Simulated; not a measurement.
# Amorphous As2Se3: valence band and core levels, part 7 of 7

How wide do site differences make the core lines of amorphous As2Se3?

DFT, PBEsol, plane-wave PAW, default files, scalar-relativistic.

So far. Step 7 (Valence states): The largest force component on a free atom is 0.037 eV/Å, a little over the usual target of 0.03 eV/Å.

## 8. Core levels by total-energy differences

XPS shifts tell sites apart. Each chosen atom gets a core hole in a self-consistent pass of its own.

The input, input.yaml:

```yaml
crystal:
  lattice:
    - [9.4267787381, 0.0, 0.0]
    - [0.0, 9.4267787381, 0.0]
    - [0.0, 0.0, 9.4267787381]
  atoms:
    - { symbol: As_h, position: [0.5064697569, 0.5532283988, 0.2930679017] }
    - { symbol: As_h, position: [0.4289316405, 0.9618383522, 0.6943969704] }
    - { symbol: As_h, position: [0.805314472, 0.3663401596, 0.6927550103] }
    - { symbol: As, position: [0.225528619, 0.0154417379, 0.8517932747] }
    - { symbol: As, position: [0.680583393, 0.1801424362, 0.3595983786] }
    - { symbol: As, position: [0.1957870537, 0.0131934583, 0.4295687155] }
    - { symbol: As, position: [1.0443896396, 0.6637829296, -0.1333561994] }
    - { symbol: As, position: [0.8522086526, 0.3986550613, 0.4331957951] }
    - { symbol: As, position: [1.1942853219, 0.4927873369, 0.7188037108] }
    - { symbol: As, position: [0.4717452771, 0.2330051488, 0.8922226146] }
    - { symbol: As, position: [0.6468776853, 0.9947813644, 1.0165044636] }
    - { symbol: As, position: [0.5642356862, 0.7193197205, 0.4852388088] }
    - { symbol: Se_h, position: [0.3546373911, 0.4574817548, 0.9216508171] }
    - { symbol: Se_h, position: [0.8605191317, 0.6594315796, 0.4131995343] }
    - { symbol: Se_h, position: [0.4014664939, 0.1520561486, 0.4836605154] }
    - { symbol: Se, position: [0.3605137276, 0.8032316757, 0.913812237] }
    - { symbol: Se, position: [0.8260605947, 1.0510858503, 0.1870069576] }
    - { symbol: Se, position: [0.2314210818, 0.9710806452, 0.185634818] }
    - { symbol: Se, position: [1.0271234639, 0.8880543349, 0.7435465948] }
    - { symbol: Se, position: [0.6239451292, 0.7379803994, 0.0714353719] }
    - { symbol: Se, position: [0.1715747224, 0.3939894335, 0.2006119691] }
    - { symbol: Se, position: [0.8258738214, 0.6269759491, 0.7352754794] }
    - { symbol: Se, position: [0.786474381, 0.087401752, 0.5588725384] }
    - { symbol: Se, position: [0.3068855248, 0.7878136375, 0.5440630683] }
    - { symbol: Se, position: [0.4466804516, 0.1407287485, 0.1252063904] }
    - { symbol: Se, position: [0.0987434861, 0.3189146061, 0.4307178619] }
    - { symbol: Se, position: [1.0368279853, 0.3021712718, -0.2086915394] }
    - { symbol: Se, position: [0.5129819798, 0.4739179892, 0.5446369107] }
    - { symbol: Se, position: [0.2626192341, 0.620971977, 0.2527502418] }
    - { symbol: Se, position: [0.8524990983, 0.6686947048, 0.151627405] }
kpoints:
  mp_grid: { grid: [2, 2, 2] }
scf:
  occupations: { method: fermi_dirac, width: 0.03 }
  n_extra_bands: 23
hamiltonian:
  xc: pbesol
  pseudopotentials: { kind: paw }
output:
  forces: true
  core_levels:
    shells: { As_h: "3d", Se_h: "3d" }
    counted_from: conduction_bottom
    add_spin: false
```

The run is started by

```bash
> dft run input.yaml --threads 4 --pin off --max-ram 20480MiB --backend cpu --events-out ev --progress --plain --runs-dir out
```

Numbers of over 12 decimals in the logs are rounded to 6 here.

Output:

```text
[...]
Crystal: 30 atoms, lattice volume = 837.703 Å³
Basis set: ecut = 420 eV, 16375 PW (Γ), exchange–correlation on 128×128×128 points (8 copies of the dense FFT grid, shifted against one another)
Bands: 257, of which v1, the nominal top of the filled ones, is band 234 counted from 1 (233 counted from 0)
Symmetry: 1 space group operations
[...]
k-points: 8
[...]
SCF iter   1: F=—  HF=-155389.778740 eV  |F-HF|=—  |Δ(HF+E_count)|=         —  Δρ=3.26e-3  dr2=1.80e-1  ethr=1.77e-3  ⟨swp⟩=6.0  Hψ=7620  notcnv=0
[...]
SCF iter  10: F=-155389.741995 eV  HF=-155389.741995 eV  |F-HF|=4.10e-9  |Δ(HF+E_count)|=   2.04e-7  Δρ=1.62e-6  dr2=5.81e-8  ethr=2.14e-11  ⟨swp⟩=8.1  Hψ=9433  notcnv=0
SCF 1 converged in 10 iterations: F = -155389.741995 eV  dr2 = 5.81e-8
[...]
── core hole 1/6: 3d of As_h 0 ──
── 3d of As_h 0: 42.076 eV over the cell without the hole, in 14 iterations ──
── core hole 2/6: 3d of As_h 1 ──
── 3d of As_h 1: 41.768 eV over the cell without the hole, in 16 iterations ──
── core hole 3/6: 3d of As_h 2 ──
── 3d of As_h 2: 41.944 eV over the cell without the hole, in 15 iterations ──
── core hole 4/6: 3d of Se_h 12 ──
── 3d of Se_h 12: 54.268 eV over the cell without the hole, in 18 iterations ──
── core hole 5/6: 3d of Se_h 13 ──
── 3d of Se_h 13: 54.338 eV over the cell without the hole, in 16 iterations ──
── core hole 6/6: 3d of Se_h 14 ──
── 3d of Se_h 14: 53.678 eV over the cell without the hole, in 16 iterations ──
SCF converged after 10 iterations
Free energy (F): -155389.741995 eV
[...]
Internal energy: -155389.741885 eV  (E = F + TS)
E sigma→0 (E₀):  -155389.741940 eV
Entropy (-TS):   -0.000110 eV (-0.004 meV/atom)
Fermi energy:    6.787724 eV
[...]
--- Forces (eV/Å), atoms counted from 1 ---
  atom   1  As_h    -0.00034900    -0.00608850     0.00838707
  atom   2  As_h     0.00316355    -0.02543727     0.03570391
  atom   3  As_h     0.01689674     0.00583708    -0.02380334
  atom   4  As      -0.00330697    -0.01508078    -0.00826060
  atom   5  As      -0.00177650    -0.00278664    -0.01247037
  atom   6  As       0.00330640    -0.01022892    -0.01404278
  atom   7  As       0.00296559    -0.01298649    -0.01064552
  atom   8  As       0.00030920    -0.02256713     0.02417492
  atom   9  As       0.00099415     0.00685336     0.00872422
  atom  10  As      -0.00642648     0.01546324     0.00399040
  atom  11  As       0.03700766    -0.00049028     0.02041934
  atom  12  As       0.01561525     0.00218458    -0.00912699
  atom  13  Se_h    -0.01009932    -0.01779969    -0.00377402
  atom  14  Se_h    -0.00764080    -0.00008010    -0.00806190
  atom  15  Se_h    -0.00374437     0.00994603     0.00534954
  atom  16  Se      -0.00821712     0.02095573    -0.02064575
  atom  17  Se      -0.02438220    -0.00890881     0.01247712
  atom  18  Se      -0.02442393     0.00062951     0.03201084
  atom  19  Se       0.00501501     0.00904944     0.00168639
  atom  20  Se       0.00746846     0.00580187     0.00166751
  atom  21  Se      -0.00768079    -0.01846468     0.00507153
  atom  22  Se       0.00459748     0.00627105    -0.00407369
  atom  23  Se       0.00163438     0.00646714     0.00391571
  atom  24  Se      -0.00826006     0.00142910    -0.01950257
  atom  25  Se       0.02493792     0.01801731    -0.02008286
  atom  26  Se      -0.00921450     0.01336559    -0.00831130
  atom  27  Se      -0.00119015    -0.00982846    -0.00767663
  atom  28  Se       0.00323496     0.00625744     0.00483969
  atom  29  Se      -0.00161456     0.01822454     0.00795548
  atom  30  Se      -0.00879672     0.00395106    -0.00587724
  max |Σ_I F_I| component: 4.37e-5 eV/Å
--- Band table (eV; the first three rows and the last of 8) ---
  k-point 0: bands = [... 230 lower, 6.0614, 6.2276, 6.2821, 6.5063, 7.1892, 7.2508, 7.7196, 7.8259, ... 19 higher]
  k-point 1: bands = [... 230 lower, 5.8887, 5.9705, 6.2727, 6.3703, 7.1191, 7.2676, 7.7470, 7.8259, ... 19 higher]
  k-point 2: bands = [... 230 lower, 5.9773, 6.0170, 6.1746, 6.3176, 7.0975, 7.2491, 7.6895, 7.8205, ... 19 higher]
  k-point 7: bands = [... 230 lower, 5.9067, 6.1160, 6.2287, 6.4881, 7.0740, 7.2981, 7.5618, 7.6111, ... 19 higher]
--- Core levels from the conduction bottom, as differences alone (as output.core_levels.counted_from types it; a hole's nearest image at 9.4 Å) ---
  the holes have no spin, as output.core_levels.add_spin types it
  atom         alike  shell      binding/eV   shift/eV difference/eV images/eV   SCF
  As_h 0           1     3d               –     +0.000        42.076         –    14
  As_h 1           1     3d               –     -0.308        41.768         –    16
  As_h 2           1     3d               –     -0.133        41.944         –    15
  Se_h 12          1     3d               –     +0.000        54.268         –    18
  Se_h 13          1     3d               –     +0.069        54.338         –    16
  Se_h 14          1     3d               –     -0.590        53.678         –    16
  the dataset of As_h with a 3d hole: scattering error 0.004 eV; free atom: scalar-relativistic, large and small components
  the two lines of As_h's 3d: 3d3/2 +0.411 eV and 3d5/2 -0.274 eV off its levels, 2 : 3 in strength
  the dataset of Se_h with a 3d hole: scattering error 0.004 eV; free atom: scalar-relativistic, large and small components
  the two lines of Se_h's 3d: 3d3/2 +0.507 eV and 3d5/2 -0.338 eV off its levels, 2 : 3 in strength
```

Elapsed: 7.6 min, on 4 threads of Arm Neoverse V1, shared host; peak memory 4.6 GiB; 30 min of CPU time.

Each level is the free energy with the hole less that without it. The electron stays in the lowest empty state, so these are excitation energies, not binding energies. The hole's nearest image is 9.4 Å away, and the holes carry no spin, so absolute levels are rough.

| atom | region | shell | level (eV) | shift (eV) | potential at nucleus, shift (V) | j lines (eV) | doubts |
| --- | --- | --- | --- | --- | --- | --- | --- |
| As1 | - | 3d | 42.08 | +0.13 | +0.03 | 42.49 / 41.80 | - |
| As2 | - | 3d | 41.77 | -0.18 | -0.22 | 42.18 / 41.49 | - |
| As3 | - | 3d | 41.94 | +0.00 | +0.00 | 42.36 / 41.67 | - |
| Se13 | - | 3d | 54.27 | +0.59 | +0.47 | 54.77 / 53.93 | - |
| Se14 | - | 3d | 54.34 | +0.66 | +0.77 | 54.84 / 54.00 | - |
| Se15 | - | 3d | 53.68 | +0.00 | +0.00 | 54.18 / 53.34 | - |

Levels of p, d and f shells are means over their two j lines, weighted by degeneracy; the splitting comes from the atom's own solve. Shifts count from the last listed atom of each element. With the electron kept in the cell, its attraction to the hole differs by site and enters these shifts. A higher potential at the nucleus binds core electrons more tightly, so that column is a rough initial-state shift.

The As 3d lines of the listed atoms alone (other atoms of the cell aren't counted), as Gaussians 0.3 eV wide, no depth weighting. The intensity by As 3d level; read off at these points:

| As 3d level (eV) | intensity (%) |
| --- | --- |
| 40.90 | 0.00101 |
| 41.00 | 0.0284 |
| 41.10 | 0.435 |
| 41.20 | 3.63 |
| 41.30 | 16.8 |
| 41.40 | 44.4 |
| 41.50 | 74.6 |
| 41.60 | 93.9 |
| 41.68 | 100.0 |
| 41.70 | 99.7 |
| 41.80 | 83.9 |
| 41.90 | 51.1 |
| 42.00 | 30.3 |
| 42.10 | 36.2 |
| 42.20 | 52.5 |
| 42.30 | 63.8 |
| 42.37 | 66.6 |
| 42.40 | 66.0 |
| 42.50 | 52.8 |
| 42.60 | 28.4 |
| 42.70 | 9.30 |
| 42.80 | 1.75 |
| 42.90 | 0.184 |
| 43.00 | 0.0106 |
| 43.10 | 3.3e-4 |

The Se 3d lines of the listed atoms alone (other atoms of the cell aren't counted), as Gaussians 0.3 eV wide, no depth weighting. Table of intensity by Se 3d level; read off at these points:

Se 3d level (eV), intensity (%) and a bar:
```
    52.80          0 
    52.90          0 
    53.00          1 
    53.10          8 ##
    53.20         26 ########
    53.30         45 ##############
    53.35         47 ##############
    53.40         43 #############
    53.50         22 #######
    53.60          8 ##
    53.70         13 ####
    53.80         43 #############
    53.90         84 #########################
    54.00        100 ##############################
    54.10         80 ########################
    54.20         50 ###############
    54.30         25 #######
    54.40          8 ###
    54.50          5 ##
    54.60         18 #####
    54.70         43 #############
    54.80         61 ##################
    54.82         61 ##################
    54.90         48 ###############
    55.00         22 #######
    55.10          5 ##
    55.20          1 
    55.30          0 
    55.40          0
```

At this level the gap is 0.46 eV on the k-mesh of the self-consistent run, which can miss the band edges.

## 9. Outcome

```json
{
  "strongest listed peak within 13 eV of the zero, at 1486.7 eV": "1.2 eV binding, mostly Se 4p",
  "strongest listed peak within 13 eV of the zero, at 21.2 eV": "1.2 eV binding, mostly Se 4p",
  "spread of the As level over the listed sites": "0.31 eV",
  "spread of the Se level over the listed sites": "0.66 eV"
}
```

What this shows: Over the listed sites the core levels spread as follows: As 0.31 eV and Se 0.66 eV. Among the sites run, the most bound As 3d level is that of As1, bonded to 2 Se and 1 As; the least bound, 0.31 eV shallower, that of As2, bonded to 3 Se and 1 As. Among the sites run, the most bound Se 3d level is that of Se14, bonded to 1 As and 1 Se; the least bound, 0.66 eV shallower, that of Se15, bonded to 3 As. That is the order that electronegative neighbours give as a rule, though screening of the hole enters too. These are excitation energies with the electron kept in the cell, so its attraction to the hole, which differs by site, enters the order. At 21.2 eV the valence spectrum has its highest listed peaks within 10.2 eV at 1.2 eV (Se 4p), 2.6 eV (Se 4p), 3.4 eV (Se 4p) and 4.8 eV (Se 4p). At 1486.7 eV the valence spectrum has its highest listed peaks within 16.9 eV at 1.2 eV (Se 4p), 2.6 eV (Se 4p), 3.4 eV (Se 4p), 13.0 eV (Se 4s) and 13.8 eV (Se 4s). The shell named is the one with most of the intensity, cross sections included, not always the one with most states there. In the main run, from 1486.7 eV towards hard X-rays the Se 4s share grows by 21 points, as its cross section falls more slowly with photon energy than those of the shells it gains on. The spectra rest on a 2×2×2 mesh, so closely spaced maxima can be ripples of the mesh. The dynamics last under a picosecond in a cell of a few dozen atoms, so the model holds more coordination defects than a real glass, and only a few sites got holes.

[Logs are printed without paths, hosts, clocks, repeated set-up lines and the standing remarks that a program may print on its own settings, such as how far it seeks lower states.]

[Hosts, paths, dates, database ids (printed as entryN), source tags and the programs' standing remarks are cut or masked in the printed files.]

[Maps of the electrostatic potential energy from the program leave out the sawtooth potential of an applied field or a dipole correction, so their vacuum need not be flat; work functions include it.]
